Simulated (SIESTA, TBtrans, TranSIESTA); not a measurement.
# Green-function transport: Ca(111) with the stacking steps - - -, part 3 of 3

Aim: how much does the transmission of Ca(111) with the stacking steps - - - hang on the level of theory, and what does each level cost? The current runs along the third cell vector; the first and last atoms are layers of the leads.

SIESTA 5.4.2, TranSIESTA 5.4.2 and TBtrans 5.4.2; PBE, numerical atomic orbitals (DZP), PseudoDojo norm-conserving files converted to PSML; other levels are named step by step (the session's first sound run).

So far, transmission at the Fermi level: step 4 (T(E) at 0 V, case PBE, DZP) 1.09; step 6 (transmission at zero bias, case basis TZP, energy shift 0.002 Ry) 1.12; step 8 (transmission at zero bias, case basis SZP) 0.898.

## 10. T(E) at 0 V, case basis TZP

This step: PBE, numerical atomic orbitals (TZP), PseudoDojo norm-conserving files converted to PSML; open system by non-equilibrium Green functions (TBtrans 5.4.2).

Input file TBT.fdf:

```
TS.Voltage 0 eV
%block TBT.k
  14 0 0 0.0
  0 14 0 0.0
  0 0 1 0.0
%endblock TBT.k
%block TBT.Contour.line
  from -1.02 eV to 1.02 eV
  delta 0.04 eV
  method mid-rule
%endblock TBT.Contour.line
TBT.T.Bulk true
TBT.DOS.Gf true
TBT.T.Eig 0
TBT.Elecs.Eta 0.0001 eV
%include DEV.fdf
```

Run with:

```bash
$ OMP_NUM_THREADS=1 mpirun -n 4 tbtrans TBT.fdf > tzp.tbt0.out
```

Log:

```text
[set-up: chosen lines alone; mixer, timer, moment and ruler lines and repeats of a warning are left out throughout]
                           *  WELCOME TO TBtrans  *
reinit: Reading from file TBT.fdf
reinit: System Label: DEV
tbt: Number of transport k-points = 100
tbt: Electronic temperature (reference)             =  300.0000 K
tbt: No applied bias
tbt:           >> Electrodes <<
tbt: >> Left
tbt:   Chemical shift                               =    0.000000 eV
tbt:   Electronic temperature                       =  300.000000 K
[...]
tbt:   Electronic temperature                       =  300.000000 K
tbt:   Electrode self-energy imaginary Eta          =  0.1000E-03 eV
ts:              >> TBtrans contour <<
 Left principal cell is perfect!
 Right principal cell is perfect!
Region (9): [A]-device
  [ 4 -- 12 ]
  [ 1 -- 3 ]
  [ 4 -- 5 ]
  [ 13 -- 15 ]
  [ 11 -- 12 ]
Region (5): [TRI] device region
tbt: [memory] sum of electrode and sparse: 1.274 MB
tbt: Estimated file size of DEV.TBT.nc: 2.984 MB
[...]
Currents (ensure entire Fermi function window):
Left -> Right, V [V] / I [A]:  0.00000     V /  0.00000     A
Left -> Right, V [V] / P [W]:  0.00000     V /  0.00000     W
```

It took 14 s on 4 MPI ranks of Intel Xeon at 2.70GHz, shared host; peak memory 0.21 GiB.

One spin. The transmission by energy, zero at the Fermi level:

```csv
energy (eV),transmission
-1.000,0.991
-0.960,0.992
-0.880,1.01
-0.840,1.04
-0.800,1.08
-0.720,1.04
-0.680,1.07
-0.640,1.07
-0.600,1.09
-0.560,1.07
-0.520,1.07
-0.440,1.08
-0.400,1.08
-0.360,1.09
-0.280,1.10
-0.240,1.04
-0.200,1.05
-0.120,1.08
-0.080,1.05
-0.040,1.10
0.000,1.11
0.040,1.17
0.080,1.11
0.120,1.10
0.200,1.04
0.240,1.06
0.280,1.01
0.360,0.981
0.400,0.950
0.440,1.00
0.520,0.970
0.560,0.906
0.640,0.989
0.680,1.03
0.720,1.16
0.760,1.18
0.800,1.15
0.840,1.13
0.880,1.16
0.920,1.22
0.960,1.21
1.000,1.16
```

The conductance is 1.11 G0, 2.0 % over that of the case PBE, DZP. Per area that is a resistance of 0.00153 Ω µm², or 0.117 fΩ m² once the contact resistance of the lead's 1.207 channels (thermal mean) is taken off.

## 11. The junction at zero bias, case functional LDA

This step: LDA, numerical atomic orbitals (DZP), PseudoDojo norm-conserving files converted to PSML; open system by non-equilibrium Green functions (TranSIESTA 5.4.2).

Changed here: functional LDA. The functional moves the levels of the channel against the Fermi level. The electrode was run again at this level first.

Input file DEV.fdf:

```
SystemLabel DEV
NumberOfAtoms 15
NumberOfSpecies 1
%block ChemicalSpeciesLabel
  1 20 Ca
%endblock ChemicalSpeciesLabel
LatticeConstant 1.0 Ang
%block LatticeVectors
  3.903229 0.000000 0.000000
  1.951615 3.380296 0.000000
  0.000000 0.000000 47.804602
%endblock LatticeVectors
AtomicCoordinatesFormat Ang
%block AtomicCoordinatesAndAtomicSpecies
  0.000000 0.000000 1.593487 1
  1.951615 1.126765 4.780460 1
  3.903229 2.253531 7.967434 1
  0.000000 0.000000 11.154407 1
  1.951615 1.126765 14.341381 1
  3.903229 2.253531 17.528354 1
  1.951615 1.126765 20.715328 1
  0.000000 0.000000 23.902301 1
  3.903229 2.253531 27.089275 1
  0.000000 0.000000 30.276248 1
  1.951615 1.126765 33.463222 1
  3.903229 2.253531 36.650195 1
  0.000000 0.000000 39.837169 1
  1.951615 1.126765 43.024142 1
  3.903229 2.253531 46.211116 1
%endblock AtomicCoordinatesAndAtomicSpecies
XC.Functional LDA
XC.Authors PW92
PAO.BasisSize DZP
PAO.EnergyShift 0.01 Ry
PAO.SplitNorm 0.15
Mesh.Cutoff 300 Ry
ElectronicTemperature 300 K
Spin non-polarized
MaxSCFIterations 200
SCF.MustConverge true
SCF.DM.Tolerance 0.002
SCF.H.Tolerance 0.03 eV
TS.SCF.DM.Tolerance 0.0001
TS.SCF.H.Tolerance 2.205e-04 Ry
SCF.Mixer.Method Pulay
SCF.Mixer.Weight 0.05
SCF.Mixer.History 10
WriteMullikenPop 1
%block kgrid.MonkhorstPack
  8 0 0 0.0
  0 8 0 0.0
  0 0 2 0.0
%endblock kgrid.MonkhorstPack
%block TS.Elecs
  Left
  Right
%endblock TS.Elecs
%block TS.Elec.Left
  HS ELEC.TSHS
  DM-init bulk
  chemical-potential Left
  semi-inf-direction -A3
  electrode-position 1
  bulk true
  Eta 0.0001 eV
  Out-of-core true
  tbt.Out-of-core false
%endblock TS.Elec.Left
%block TS.Elec.Right
  HS ELEC.TSHS
  DM-init bulk
  chemical-potential Right
  semi-inf-direction +A3
  electrode-position end -1
  bulk true
  Eta 0.0001 eV
  Out-of-core true
  tbt.Out-of-core false
%endblock TS.Elec.Right
%block TS.ChemPots
  Left
  Right
%endblock TS.ChemPots
%block TS.ChemPot.Left
  mu V/2
  contour.eq
    begin
      C-Left
      T-Left
    end
%endblock TS.ChemPot.Left
%block TS.Contour.C-Left
  part circle
  from -70.0 eV + V/2 to -10 kT + V/2
  points 40
  method g-legendre
%endblock TS.Contour.C-Left
%block TS.Contour.T-Left
  part tail
  from prev to inf
  points 10
  method g-fermi
%endblock TS.Contour.T-Left
%block TS.ChemPot.Right
  mu -V/2
  contour.eq
    begin
      C-Right
      T-Right
    end
%endblock TS.ChemPot.Right
%block TS.Contour.C-Right
  part circle
  from -70.0 eV - V/2 to -10 kT - V/2
  points 40
  method g-legendre
%endblock TS.Contour.C-Right
%block TS.Contour.T-Right
  part tail
  from prev to inf
  points 10
  method g-fermi
%endblock TS.Contour.T-Right
TS.Elecs.Neglect.Principal true
TS.Contours.Eq.Pole 2.5 eV
%block TS.Contours.nEq
  neq
%endblock TS.Contours.nEq
%block TS.Contour.nEq.neq
  part line
  from -|V|/2 - 5 kT to |V|/2 + 5 kT
  delta 0.02 eV
  method mid-rule
%endblock TS.Contour.nEq.neq
Diag.ParallelOverK true
SaveElectrostaticPotential true
DM.UseSaveDM true
SolutionMethod transiesta
TS.Voltage 0 eV
TS.SCF.dQ.Converge false
TS.Contours.nEq.Eta 0.005 eV
```

Run with:

```bash
$ OMP_NUM_THREADS=1 mpirun -n 4 siesta DEV.fdf > lda.scf0.out
```

Log:

```text
[...]
initatomlists: Number of atoms, orbitals, and projectors:     15   135   270
siesta: k-grid: Number of k-points = 77
ts: Voltage                                         =    0.0000 Volts
Attempting to read DM, EDM from TSDE file... Failed...
Attempting to read DM from file... Failed...
InitMesh: MESH = 36 x 36 x 500 = 648000
[...]
iscf     Eharris(eV)        E_KS(eV)     FreeEng(eV)     dDmax    Ef(eV) dHmax(eV)
[...]
ts-scf:    9   -18394.205406   -18394.208903   -18394.208903  0.000234 -3.569116  0.004054
[...]
ts-scf:   11   -18394.201014   -18394.205228   -18394.205228  0.000155 -3.569116  0.013110
ts-q:    89.778    29.778     0.222    29.778     0.222  0.357E-03
ts-scf:   12   -18394.211011   -18394.208012   -18394.208012  0.000090 -3.569116  0.000597
[...]
SCF Convergence by DM+H criterion
max |DM_out - DM_in|         :     0.0000901028
max |H_out - H_in|      (eV) :     0.0005970958
     Q(TS) - Q(dev)          :     0.0003574216
SCF cycle converged after 12 iterations
Total charge                  [Q]  :    150.00036
Excess charge                [dQ]  :  3.57422E-04
siesta:         Total =  -15764.839267
siesta:         Fermi =      -3.569116
Job completed
```

Run time: 38 s. Hardware: 4 MPI ranks; peak memory 0.87 GiB.

The open region is not held to a fixed charge; it ends 3.6e-4 electron over neutrality, which is small.

## 12. T(E) at 0 V, case functional LDA

This step: LDA, numerical atomic orbitals (DZP), PseudoDojo norm-conserving files converted to PSML; open system by non-equilibrium Green functions (TBtrans 5.4.2).

TBT.fdf is that of step 10.

Run with:

```bash
$ OMP_NUM_THREADS=1 mpirun -n 4 tbtrans TBT.fdf > lda.tbt0.out
```

Log:

```text
[set-up: chosen lines alone; mixer, timer, moment and ruler lines and repeats of a warning are left out throughout]
                           *  WELCOME TO TBtrans  *
reinit: Reading from file TBT.fdf
reinit: System Label: DEV
tbt: Number of transport k-points = 100
tbt: Electronic temperature (reference)             =  300.0000 K
tbt: No applied bias
tbt:           >> Electrodes <<
tbt: >> Left
tbt:   Chemical shift                               =    0.000000 eV
tbt:   Electronic temperature                       =  300.000000 K
[...]
tbt:   Electronic temperature                       =  300.000000 K
tbt:   Electrode self-energy imaginary Eta          =  0.1000E-03 eV
ts:              >> TBtrans contour <<
 Left principal cell is perfect!
 Right principal cell is perfect!
Region (9): [A]-device
  [ 4 -- 12 ]
  [ 1 -- 3 ]
  [ 4 -- 5 ]
  [ 13 -- 15 ]
  [ 11 -- 12 ]
Region (5): [TRI] device region
tbt: [memory] sum of electrode and sparse: 0.978 MB
tbt: Estimated file size of DEV.TBT.nc: 2.692 MB
[...]
Currents (ensure entire Fermi function window):
Left -> Right, V [V] / I [A]:  0.00000     V /  0.00000     A
Left -> Right, V [V] / P [W]:  0.00000     V /  0.00000     W
```

It took 11 s on 4 MPI ranks; peak memory 0.19 GiB.

One spin. Transmission against energy, zero at the Fermi level:

energy (eV), transmission and a bar from the least value:
```
   -1.000       0.98 #####
   -0.920       0.96 ##
   -0.800       0.95 ##
   -0.720       1.04 ############
   -0.600       1.08 ###############
   -0.560       1.14 ######################
   -0.520       1.07 ###############
   -0.480       1.13 ######################
   -0.440       1.10 ##################
   -0.320       1.19 ############################
   -0.240       1.12 ####################
   -0.160       1.10 ##################
   -0.040       1.12 ####################
    0.000       1.19 ###########################
    0.040       1.19 ###########################
    0.160       1.11 ####################
    0.240       1.07 ##############
    0.320       0.99 ######
    0.440       1.00 #######
    0.520       0.93 
    0.600       0.96 ###
    0.720       1.03 ##########
    0.800       1.09 #################
    0.920       1.21 ##############################
    1.000       1.15 ########################
```

The conductance is 1.16 G0, 6.6 % over that of the case PBE, DZP. Per area that is a resistance of 0.00146 Ω µm², or 0.0895 fΩ m² once the contact resistance of the lead's 1.240 channels (thermal mean) is taken off.

## 13. The ladder of levels

This step: transmission of one junction over levels of basis, functional and code, with cost (SIESTA post-processed).

The levels are set side by side. They share one geometry, unless a row names other leads, so they differ by the settings that each row names.

Times from shared hosts. Ladder, by row:

| level | program | T at E_F, sum over listed spins | conductance (G0) | r.m.s. of T(E) from the first row | core-minutes, all zero-bias steps |
| --- | --- | --- | --- | --- | --- |
| PBE, DZP | TBtrans | 1.085 | 1.093 | 0 | 4.16 |
| basis TZP, energy shift 0.002 Ry | TBtrans | 1.119 | 1.111 | 0.07954 | 6.04 |
| basis SZP | TBtrans | 0.8983 | 0.9287 | 0.1761 | 2.17 |
| basis TZP | TBtrans | 1.106 | 1.114 | 0.04495 | 4.4 |
| functional LDA | TBtrans | 1.185 | 1.164 | 0.06499 | 3.61 |

1e-10 stands for smaller values and for energies where a level's lead has no channel. The transmission by energy, zero at the Fermi level:

```
energy (eV)  PBE, DZP  basis TZP, energy shift 0.002 Ry  basis SZP  basis TZP  functional LDA
     -1.000     0.993                             0.960      0.993      0.991           0.980
     -0.920     0.984                              1.01      0.960      0.983           0.956
     -0.840      1.07                              1.07      0.938       1.04            1.05
     -0.760      1.07                              1.07      0.903       1.08           0.952
     -0.680      1.07                              1.08       1.04       1.07            1.08
     -0.600      1.12                              1.07       1.02       1.09            1.08
     -0.520      1.06                              1.07      0.957       1.07            1.07
     -0.440      1.07                              1.05      0.942       1.08            1.10
     -0.360      1.08                              1.10      0.931       1.09            1.12
     -0.280      1.02                              1.10      0.890       1.10            1.13
     -0.200      1.03                              1.05      0.924       1.05            1.07
     -0.120      1.03                              1.09      0.918       1.08            1.10
     -0.040      1.08                              1.07      0.955       1.10            1.12
      0.000      1.09                              1.12      0.898       1.11            1.19
      0.040      1.15                              1.13      0.958       1.17            1.19
      0.120      1.08                              1.13      0.845       1.10            1.11
      0.200     0.990                              1.15      0.786       1.04            1.09
      0.280     0.996                              1.03      0.822       1.01            1.02
      0.360     0.960                              1.01      0.757      0.981           0.979
      0.440     0.959                              1.05      0.699       1.00            1.00
      0.520     0.822                              1.10      0.718      0.970           0.934
      0.600     0.889                             0.976      0.764      0.962           0.964
      0.680      1.00                              1.12      0.770       1.03            1.01
      0.720      1.14                              1.19      0.774       1.16            1.03
      0.760      1.09                              1.22      0.792       1.18            1.12
      0.840      1.11                              1.16      0.887       1.13            1.11
      0.920      1.21                              1.13      0.916       1.22            1.21
      1.000      1.15                              1.23      0.888       1.16            1.15
```

## 14. Self-consistent junction, 0 V: eta = 1e-05

This step: PBE, numerical atomic orbitals (DZP), PseudoDojo norm-conserving files converted to PSML; open system by non-equilibrium Green functions (TranSIESTA 5.4.2).

Changed here: eta 1.00e-5 eV. The broadening keeps the self-energies finite; too much of it smears T(E).

DEV.fdf, as its differences from that of step 11:

```diff
@@ -30,4 +30,4 @@
 %endblock AtomicCoordinatesAndAtomicSpecies
-XC.Functional LDA
-XC.Authors PW92
+XC.Functional GGA
+XC.Authors PBE
 PAO.BasisSize DZP
@@ -64,3 +64,3 @@
   bulk true
-  Eta 0.0001 eV
+  Eta 1e-05 eV
   Out-of-core true
@@ -75,3 +75,3 @@
   bulk true
-  Eta 0.0001 eV
+  Eta 1e-05 eV
   Out-of-core true
```

Run with:

```bash
$ OMP_NUM_THREADS=1 mpirun -n 4 siesta DEV.fdf > dzp.v0.scf0.out
```

Log:

```text
[...]
initatomlists: Number of atoms, orbitals, and projectors:     15   135   270
siesta: k-grid: Number of k-points = 77
ts: Voltage                                         =    0.0000 Volts
Attempting to read DM, EDM from TSDE file... Failed...
Attempting to read DM from file... Failed...
InitMesh: MESH = 36 x 36 x 500 = 648000
[...]
iscf     Eharris(eV)        E_KS(eV)     FreeEng(eV)     dDmax    Ef(eV) dHmax(eV)
[...]
ts-scf:    7   -18440.730438   -18440.734887   -18440.734887  0.000155 -3.478577  0.007957
[...]
ts-scf:    9   -18440.726900   -18440.729965   -18440.729965  0.000340 -3.478577  0.001719
ts-q:    89.777    29.777     0.223    29.777     0.223  0.468E-03
ts-scf:   10   -18440.729529   -18440.729737   -18440.729737  0.000079 -3.478577  0.002575
[...]
SCF Convergence by DM+H criterion
max |DM_out - DM_in|         :     0.0000785815
max |H_out - H_in|      (eV) :     0.0025746675
     Q(TS) - Q(dev)          :     0.0004678712
SCF cycle converged after 10 iterations
Total charge                  [Q]  :    150.00047
Excess charge                [dQ]  :  4.67871E-04
siesta:         Total =  -15781.498126
siesta:         Fermi =      -3.478577
Job completed
```

Run time: 39 s. Hardware: 4 MPI ranks; peak memory 0.88 GiB.

The open region is not held to a fixed charge; it ends 4.7e-4 electron over neutrality, which is small.

## 15. T(E) at 0 V: eta = 1e-05

This step: PBE, numerical atomic orbitals (DZP), PseudoDojo norm-conserving files converted to PSML; open system by non-equilibrium Green functions (TBtrans 5.4.2).

TBT.fdf, as its differences from that of step 12:

```diff
@@ -14,3 +14,3 @@
 TBT.T.Eig 0
-TBT.Elecs.Eta 0.0001 eV
+TBT.Elecs.Eta 1e-05 eV
 %include DEV.fdf
```

Run with:

```bash
$ OMP_NUM_THREADS=1 mpirun -n 4 tbtrans TBT.fdf > dzp.v0.tbt0.out
```

Log:

```text
[set-up: chosen lines alone; mixer, timer, moment and ruler lines and repeats of a warning are left out throughout]
                           *  WELCOME TO TBtrans  *
reinit: Reading from file TBT.fdf
reinit: System Label: DEV
tbt: Number of transport k-points = 100
tbt: Electronic temperature (reference)             =  300.0000 K
tbt: No applied bias
tbt:           >> Electrodes <<
tbt: >> Left
tbt:   Chemical shift                               =    0.000000 eV
tbt:   Electronic temperature                       =  300.000000 K
[...]
tbt:   Electronic temperature                       =  300.000000 K
tbt:   Electrode self-energy imaginary Eta          =  0.1000E-04 eV
ts:              >> TBtrans contour <<
 Left principal cell is perfect!
 Right principal cell is perfect!
Region (9): [A]-device
  [ 4 -- 12 ]
  [ 1 -- 3 ]
  [ 4 -- 5 ]
  [ 13 -- 15 ]
  [ 11 -- 12 ]
Region (5): [TRI] device region
tbt: [memory] sum of electrode and sparse: 0.978 MB
tbt: Estimated file size of DEV.TBT.nc: 2.692 MB
[...]
Currents (ensure entire Fermi function window):
Left -> Right, V [V] / I [A]:  0.00000     V /  0.00000     A
Left -> Right, V [V] / P [W]:  0.00000     V /  0.00000     W
```

The job ended after 12 s (4 MPI ranks; peak memory 0.2 GiB).

One spin. The transmission by energy, zero at the Fermi level:

```csv
energy (eV),transmission
-1.000,0.993
-0.920,0.984
-0.800,0.953
-0.720,1.04
-0.600,1.12
-0.520,1.06
-0.440,1.07
-0.360,1.08
-0.320,1.02
-0.240,1.02
-0.160,1.05
-0.040,1.08
0.000,1.09
0.040,1.15
0.160,0.980
0.240,0.980
0.320,0.951
0.440,0.958
0.520,0.821
0.600,0.890
0.720,1.14
0.800,1.10
0.920,1.21
1.000,1.15
```

The conductance is 1.09 G0, within 0.5 % of that of the case PBE, DZP. Per area that is a resistance of 0.00156 Ω µm², or 0.147 fΩ m² once the contact resistance of the lead's 1.207 channels (thermal mean) is taken off.

## 16. What came out

```json
{
  "conductance, PBE, DZP": "1.09 G₀",
  "conductance, basis TZP, energy shift 0.002 Ry": "1.11 G₀",
  "conductance, basis SZP": "0.929 G₀",
  "conductance, basis TZP": "1.11 G₀",
  "conductance, functional LDA": "1.16 G₀",
  "conductance, eta 1.00e-5 eV, no harm here": "1.09 G₀"
}
```

**Reading.** The conductance is 1.09 G0 by PBE, DZP and spans 0.929 (basis SZP) to 1.16 G0 (functional LDA) over the 5 levels of the ladder counted here; side tests aren't counted. So the choice matters moderately. In the case PBE, DZP the junction passes 91 % of what the lead's channels allow, close to ballistic. Among rungs that give a conductance the cost spans 2.2 to 6.0 core-minutes on shared hosts, where costs within about 30 % count as alike and the number of cycles enters too; among the ladder's rungs the cheapest within 10 % of the conductance by PBE, DZP is functional LDA, PBE, DZP or basis TZP, a match at the Fermi level that need not hold over the whole curve. The geometry stands as built, unrelaxed. The transverse mesh and the energy step were not refined, so the conductance is not shown to be converged. TranSIESTA warns that the electrodes have fewer than the 20 k-points along the current that it recommends. Of the session's 19 records, 5 are not shown: repeated electrode runs and relaxations, cycles of the same form as earlier ones, some side tests of settings, or summaries that rest on unsound runs.

[Logs are printed without paths, hosts, clocks, repeated set-up lines and the standing remarks that a program may print on its own settings, such as how far it seeks lower states.]

[Hosts, paths, dates, database ids (printed as entryN), source tags and the programs' standing remarks are cut or masked in the printed files.]

[The hand estimate by Mott's formula is printed only where it lies within 25 % of the full integral.]
